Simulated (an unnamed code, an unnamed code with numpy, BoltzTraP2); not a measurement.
# GeCl2 (invented, started as fluorite): band edges, effective masses and transport, part 3 of 4

Aim: where do the bands of GeCl2 (invented, started as fluorite) have their extrema, how heavy are electrons and holes, and what Seebeck coefficient follows?

unnamed code; DFT LDA, scalar-relativistic, plane waves, PAW.

So far, gap on the ground-state mesh (eV): step 2 (a first look on a coarse mesh) 1.72; step 3 (rough relaxation) 2.26; step 4 (relaxing the structure) 2.28; step 6 (bands over the whole zone) 2.28. The relaxed cell has a = 6.413 Å (conventional setting).

## 8. Search between mesh points

Input file input.yaml:

```yaml
crystal:
  lattice:
    - [0.0, 3.2066287113, 3.2066287113]
    - [3.2066287113, 0.0, 3.2066287113]
    - [3.2066287113, 3.2066287113, 0.0]
  atoms:
    - { symbol: Ge, position: [0.0, 0.0, 0.0] }
    - { symbol: Cl, position: [0.25, 0.25, 0.25] }
    - { symbol: Cl, position: [0.75, 0.75, 0.75] }
kpoints:
  mp_grid: { grid: [8, 8, 8] }
hamiltonian:
  xc: lda
scf:
  occupations: { method: gaussian, width: 0.01 }
  n_extra_bands: 9
output:
  eigenvalues: true
  eigenstates:
    kpoints:
      - [0.0, 0.212807126, 0.212807126]
      - [0.0, 0.221828224, 0.221828224]
      - [0.009021098, 0.212807126, 0.221828224]
      - [0.009021098, 0.221828224, 0.212807126]
      - [0.00637888, 0.219186006, 0.225564885]
      - [-0.00637888, 0.219186006, 0.212807126]
      - [0.00637888, 0.225564885, 0.219186006]
      - [-0.00637888, 0.212807126, 0.219186006]
      - [0.012757759, 0.219186006, 0.219186006]
      - [0.0, 0.206428247, 0.219186006]
      - [0.0, 0.203786028, 0.203786028]
      - [-0.009021098, 0.212807126, 0.203786028]
      - [-0.009021098, 0.203786028, 0.212807126]
      - [-0.00637888, 0.206428247, 0.200049367]
      - [0.00637888, 0.206428247, 0.212807126]
      - [-0.00637888, 0.200049367, 0.206428247]
      - [0.00637888, 0.212807126, 0.206428247]
      - [-0.012757759, 0.206428247, 0.206428247]
      - [0.0, 0.219186006, 0.206428247]
checkpoint:
  read: start.run
  write: ck
  compress: false
  write_wavefunctions: false
  write_every: 100000
```

The run is started by

```
$ dft run input.yaml --threads 2 --pin off --max-ram 5120MiB --backend cpu --events-out ev --progress --plain --runs-dir out
```

Numbers of over 12 decimals in the logs are rounded to 6 here.

What it wrote:

```text
[...]
Crystal: 3 atoms, lattice volume = 65.944 Å³
Basis set: ecut = 420 eV, 1243 PW (Γ)
Bands: 23, of which v1, the nominal top of the filled ones, is band 14 counted from 1 (13 counted from 0)
Symmetry: 48 space group operations
[...]
k-points: 29 of 512
[...]
--- Band table (eV; the first three rows and the last of 29) ---
  k-point 0: bands = [... 10 lower, 1.5708, 2.9622, 2.9622, 2.9622, 7.1973, 7.1973, 7.1973, 12.3936, ... 5 higher]
  k-point 1: bands = [... 10 lower, 1.5493, 2.8709, 2.8709, 3.4974, 7.3242, 7.3887, 7.3887, 12.6695, ... 5 higher]
  k-point 2: bands = [... 10 lower, 1.5151, 2.6417, 2.6417, 4.1817, 7.9085, 7.9085, 7.9665, 13.3557, ... 5 higher]
  k-point 28: bands = [... 10 lower, 1.6938, 3.7669, 4.0742, 4.1647, 9.0499, 9.0887, 9.0887, 12.4259, ... 5 higher]
[key lines of the parts left out:]
SCF converged after 2 iterations
Free energy (F): -6305.796356 eV
Fermi energy:    5.784516 eV
```

It took 1.8 s on 2 threads of Arm Neoverse V1, shared host; peak memory 0.32 GiB.

## 9. Effective masses

Central differences along 13 directions give the curvature at each extremum. Two step lengths are used, which the caption names.

input.yaml, the sections that differ from step 8:

```yaml
output:
  eigenvalues: true
  eigenstates:
    kpoints:
      - [0.0, 0.212619135, 0.212619135]
      - [0.0, 0.216701942, 0.216701942]
      - [0.004082806, 0.212619135, 0.216701942]
      - [0.004082806, 0.216701942, 0.212619135]
      - [0.00288698, 0.215506115, 0.218393095]
      - [-0.00288698, 0.215506115, 0.212619135]
      - [0.00288698, 0.218393095, 0.215506115]
      - [-0.00288698, 0.212619135, 0.215506115]
      [... 151 more points cut here ...]
# crystal, kpoints, hamiltonian, scf, checkpoint: as in step 8
```

What it wrote:

```text
[...]
Crystal: 3 atoms, lattice volume = 65.944 Å³
Basis set: ecut = 420 eV, 1243 PW (Γ)
Bands: 23, of which v1, the nominal top of the filled ones, is band 14 counted from 1 (13 counted from 0)
Symmetry: 48 space group operations
[...]
k-points: 29 of 512
[...]
SCF iter   2: F=-6305.796356 eV  HF=-6305.796356 eV  |F-HF|=2.04e-10  |Δ(HF+E_count)|=   2.47e-8  Δρ=5.60e-7  dr2=9.53e-11  ethr=1.00e-12  ⟨swp⟩=5.0  Hψ=2252  notcnv=0
SCF 1 converged in 2 iterations: F = -6305.796356 eV  dr2 = 9.53e-11
[...]
SCF converged after 2 iterations
Free energy (F): -6305.796356 eV
[...]
Internal energy: -6305.796356 eV  (E = F + TS)
E sigma→0 (E₀):  -6305.796356 eV
Fermi energy:    5.784516 eV
[...]
--- Band table (eV; the first three rows and the last of 29) ---
  k-point 0: bands = [... 10 lower, 1.5708, 2.9622, 2.9622, 2.9622, 7.1973, 7.1973, 7.1973, 12.3936, ... 5 higher]
  k-point 1: bands = [... 10 lower, 1.5493, 2.8709, 2.8709, 3.4974, 7.3242, 7.3887, 7.3887, 12.6695, ... 5 higher]
  k-point 2: bands = [... 10 lower, 1.5151, 2.6417, 2.6417, 4.1817, 7.9085, 7.9085, 7.9665, 13.3557, ... 5 higher]
  k-point 28: bands = [... 10 lower, 1.6938, 3.7669, 4.0742, 4.1647, 9.0499, 9.0887, 9.0887, 12.4259, ... 5 higher]
```

Elapsed: 5.1 s, on 2 threads; peak memory 0.36 GiB; 9.9 s of CPU time.

Numbers from this step:

| Item | Value |
| --- | --- |
| gap | 2.255 eV |
| least direct gap at the extrema | 3.159 eV |

Principal masses from central differences at 0.008 and 0.03 1/Å; none where several bands meet, where no mass tensor could be fitted or where the gap at the point is too small for a parabola. Band extrema:

```
      band     point  k1      k2      k3  valleys in the zone  degeneracy  E - E_VBM (eV)  direct gap there (eV)  m1 (m_e)  m2 (m_e)  m3 (m_e)  DOS mass of one valley (m_e)  conductivity mass (m_e)  non-parabolicity (1/eV)
conduction  Γ-X 0.43   0  0.2126  0.2126                    6           1           2.255                  3.496     0.334     0.334     0.935                         0.471                    0.426                        -
   valence         L   0       0    -0.5                    4           1               0                  4.213     0.898     0.898      1.47                          1.06                     1.03                        -
   valence         X   0    -0.5    -0.5                    3           1         -0.3228                  3.159     0.408      3.68      3.68                          1.77                        1                        -
```

Cartesian directions of the cell. Directional masses, by row:

```
      band     point  branch from the edge  offset from the edge (eV)  m along 100 (m_e)  m along 010 (m_e)  m along 001 (m_e)  m along 110 (m_e)  m along 101 (m_e)  m along 011 (m_e)  m along 111 (m_e)
conduction  Γ-X 0.43                     1                          0              0.941              0.335              0.335              0.492              0.492              0.335              0.425
   valence         L                     1                          0               1.03               1.03               1.03               1.21              0.898              0.898              0.938
   valence         X                     1                          0              0.408               3.68               3.68              0.734              0.734               3.67                  1
```

Band alignment, in eV, zero at the valence-band maximum:

```
                     energy (eV)
conduction Γ-X 0.43         2.25
          valence L         0.00
          valence X        -0.32
```

The refined gap is 2.255 eV, 22 meV under the value on the ground-state mesh, which misses an extremum.

## 10. Boltzmann transport at constant relaxation time

The bands are interpolated by star functions and summed on a fine mesh. With rigid bands and one relaxation time τ, the Seebeck coefficient is free of τ and the conductivities scale with it.

This step: DFT LDA, scalar-relativistic, plane waves, PAW (unnamed code with numpy post-processing).

This step gave:

* hole density-of-states mass at 300 K: 2.72 m_e, all valleys
* electron density-of-states mass at 300 K: 1.65 m_e, all valleys; rough where light
* gap used: 2.255 eV

Rigid bands, constant relaxation time; rows that the mesh does not resolve are left out; x, y and z agree. Transport, by row, the first 40 of 48 rows:

```
T (K)  doping (cm^-3, + holes)  mu - E_VBM (eV)  S x (uV/K)  sigma/tau x (1/(Ω m s))  kappa_e/tau x (W/(m K s))  S² sigma/tau x (W/(m K² s))  R_H, B along z (cm³/C)  Lorenz number (1e-8 V²/K²)  conductivity mass (m_e)  minority/majority carriers  mean S with tau ~ 1/DOS (uV/K)
  300                 -1.00e21            2.462       -52.5                  5.75e19                    3.93e14                      1.59e11                 -0.0057                        2.28                     0.49                    4.90e-43                           -30.8
  300                 -3.00e20            2.349      -102.7                  1.81e19                    1.21e14                      1.91e11                 -0.0194                        2.23                    0.468                    1.30e-40                             -62
  300                 -1.00e20             2.29      -164.9                  6.39e18                    4.03e13                      1.74e11                 -0.0588                         2.1                    0.441                    3.80e-39                          -111.6
  300                 -3.00e19            2.246      -253.8                  1.98e18                    1.18e13                      1.28e11                  -0.197                        1.99                    0.427                    6.90e-38                          -196.7
  300                 -1.00e19            2.214      -343.9                  6.66e17                    3.91e12                      7.88e10                   -0.59                        1.95                    0.423                    7.20e-37                          -285.4
  300                 -3.00e18            2.182        -446                  2.01e17                    1.17e12                      3.99e10                   -1.97                        1.94                    0.421                    8.40e-36                            -387
  300                 -1.00e18            2.153      -540.2                  6.70e16                    3.88e11                      1.95e10                   -5.91                        1.93                    0.421                    7.70e-35                            -481
  300                 -1.00e17            2.093      -738.4                  6.70e15                    3.88e10                       3.65e9                   -59.1                        1.93                    0.421                    7.70e-33                          -679.1
  300                  1.00e17           0.1816       819.7                  2.62e15                    1.47e10                       1.76e9                    61.2                        1.87                     1.08                    7.70e-33                           769.5
  300                  1.00e18            0.122       621.3                  2.62e16                    1.47e11                      1.01e10                    6.12                        1.87                     1.08                    7.70e-35                           571.2
  300                  3.00e18           0.0934       526.8                  7.85e16                    4.40e11                      2.18e10                    2.04                        1.87                     1.08                    8.50e-36                           476.8
  300                  1.00e19           0.0617       423.6                  2.61e17                    1.47e12                      4.69e10                   0.612                        1.87                     1.08                    7.50e-37                             374
  300                  3.00e19           0.0317       330.5                  7.83e17                    4.43e12                      8.55e10                   0.204                        1.89                     1.08                    7.90e-38                           281.9
  300                  1.00e20          -0.0048       232.1                  2.59e18                    1.50e13                      1.40e11                  0.0612                        1.93                     1.09                    5.70e-39                           186.5
  300                  3.00e20          -0.0481       150.7                  7.67e18                    4.67e13                      1.74e11                  0.0203                        2.03                      1.1                    3.60e-40                           111.5
  300                  1.00e21          -0.1254          80                  2.49e19                    1.64e14                      1.59e11                 0.00606                        2.19                     1.13                    5.40e-42                            52.2
  600                 -1.00e21             2.45       -97.6                  5.55e19                    6.98e14                      5.29e11                -0.00575                         2.1                    0.508                    8.70e-22                           -59.3
  600                 -3.00e20            2.324      -173.5                  1.76e19                    2.10e14                      5.29e11                 -0.0193                        1.99                    0.481                    3.40e-20                          -122.1
  600                 -1.00e20            2.245      -255.3                  6.02e18                    7.06e13                      3.93e11                 -0.0583                        1.95                    0.468                    4.60e-19                            -196
  600                 -3.00e19            2.175      -353.6                  1.83e18                    2.12e13                      2.29e11                  -0.195                        1.93                    0.462                    5.90e-18                          -291.3
  600                 -1.00e19            2.116      -446.6                  6.13e17                    7.06e12                      1.22e11                  -0.585                        1.92                     0.46                    5.60e-17                          -383.5
  600                 -3.00e18            2.053      -549.8                  1.84e17                    2.12e12                      5.56e10                   -1.95                        1.92                    0.459                    6.30e-16                          -486.3
  600                 -1.00e18            1.996      -644.3                  6.14e16                    7.06e11                      2.55e10                   -5.86                        1.92                    0.459                    5.70e-15                          -580.7
  600                 -1.00e17            1.877      -842.6                  6.14e15                    7.06e10                       4.36e9                   -58.6                        1.92                    0.459                    5.70e-13                            -779
  600                  1.00e17            0.419       913.9                  2.50e15                    2.85e10                       2.09e9                    60.8                         1.9                     1.13                    5.70e-13                           860.2
  600                  1.00e18           0.2999       715.5                  2.50e16                    2.85e11                      1.28e10                    6.08                         1.9                     1.13                    5.70e-15                           661.8
  600                  3.00e18            0.243       620.8                  7.51e16                    8.55e11                      2.89e10                    2.03                         1.9                     1.13                    6.30e-16                           567.2
  600                  1.00e19           0.1804       517.3                  2.50e17                    2.85e12                      6.69e10                   0.608                         1.9                     1.13                    5.60e-17                           463.7
  600                  3.00e19           0.1225       423.2                  7.50e17                    8.57e12                      1.34e11                   0.203                         1.9                     1.13                    6.10e-18                           369.8
  600                  1.00e20           0.0566       321.3                  2.49e18                    2.87e13                      2.57e11                  0.0607                        1.92                     1.13                    5.20e-19                           268.8
  600                  3.00e20          -0.0105       231.8                  7.41e18                    8.78e13                      3.98e11                  0.0202                        1.97                     1.14                    4.70e-20                           181.1
  600                  1.00e21          -0.1063       144.3                  2.40e19                    3.07e14                      5.00e11                 0.00602                        2.13                     1.17                    2.20e-21                            95.7
  900                 -1.00e21            2.429        -135                  5.34e19                    9.54e14                      9.74e11                -0.00576                        1.98                    0.527                    1.60e-14                           -89.8
  900                 -3.00e20            2.283      -221.4                  1.69e19                    2.86e14                      8.28e11                 -0.0193                        1.88                    0.501                    3.50e-13                          -166.5
  900                 -1.00e20            2.181      -309.5                  5.73e18                    9.56e13                      5.49e11                 -0.0582                        1.85                    0.492                    4.00e-12                          -250.1
  900                 -3.00e19            2.082      -410.7                  1.73e18                    2.87e13                      2.92e11                  -0.194                        1.84                    0.488                    4.70e-11                          -349.4
  900                 -1.00e19            1.995      -504.6                  5.78e17                    9.57e12                      1.47e11                  -0.583                        1.84                    0.487                    4.40e-10                          -442.7
  900                 -3.00e18            1.901      -608.1                  1.74e17                    2.87e12                      6.42e10                   -1.94                        1.84                    0.487                     4.90e-9                            -546
  900                 -1.00e18            1.815      -702.6                  5.79e16                    9.57e11                      2.86e10                   -5.83                        1.84                    0.487                     4.40e-8                          -640.6
  900                 -1.00e17            1.637        -901                  5.79e15                    9.58e10                       4.70e9                   -58.3                        1.84                    0.487                     4.40e-6                          -838.9
```

Mean of the diagonal. Seebeck coefficient against p-type doping:

```
p-type doping (cm^-3)  300 K (μV/K)  600 K (μV/K)  900 K (μV/K)
               1.0e17           820           914           975
               1.0e18           621           716           776
               3.0e18           527           621           682
               1.0e19           424           517           578
               3.0e19           330           423           484
               1.0e20           232           321           381
               3.0e20           151           232           290
               1.0e21            80           144           197
```

Table of density of states by energy, zero at the valence-band maximum; read off at these points:

```
energy (eV)  density of states (states/eV/cell)
      -1.44                                3.76
      -1.40                                2.86
      -1.20                                2.69
      -1.00                                4.03
      -0.80                                4.85
      -0.74                                5.95
      -0.60                                4.29
      -0.40                                2.89
      -0.20                                1.04
       0.00                               0.065
       0.20                                   0
       0.40                                   0
       0.60                                   0
       0.80                                   0
       1.00                                   0
       1.20                                   0
       1.40                                   0
       1.60                                   0
       1.80                                   0
       2.00                                   0
       2.20                                   0
       2.40                               0.422
       2.60                               0.808
       2.80                               0.976
       3.00                                1.15
       3.20                                1.33
       3.40                                1.38
       3.60                                1.67
```

Settings: bands on 16×16×16 points, 940 star functions (5 a point), sums on 99×99×99; no shift of the gap.

The thermal density-of-states mass of electrons, 1.6 mₑ, agrees with 1.6 mₑ from the curvature and the valley count.

[end of part 3 of 4]

[Launcher and loader lines and one remark on files are left out of these logs.]

[Logs are printed without paths, hosts, clocks, repeated set-up lines and the standing remarks that a program may print on its own settings, such as how far it seeks lower states.]

[Hosts, paths, dates, database ids (printed as entryN), source tags and the programs' standing remarks are cut or masked in the printed files.]
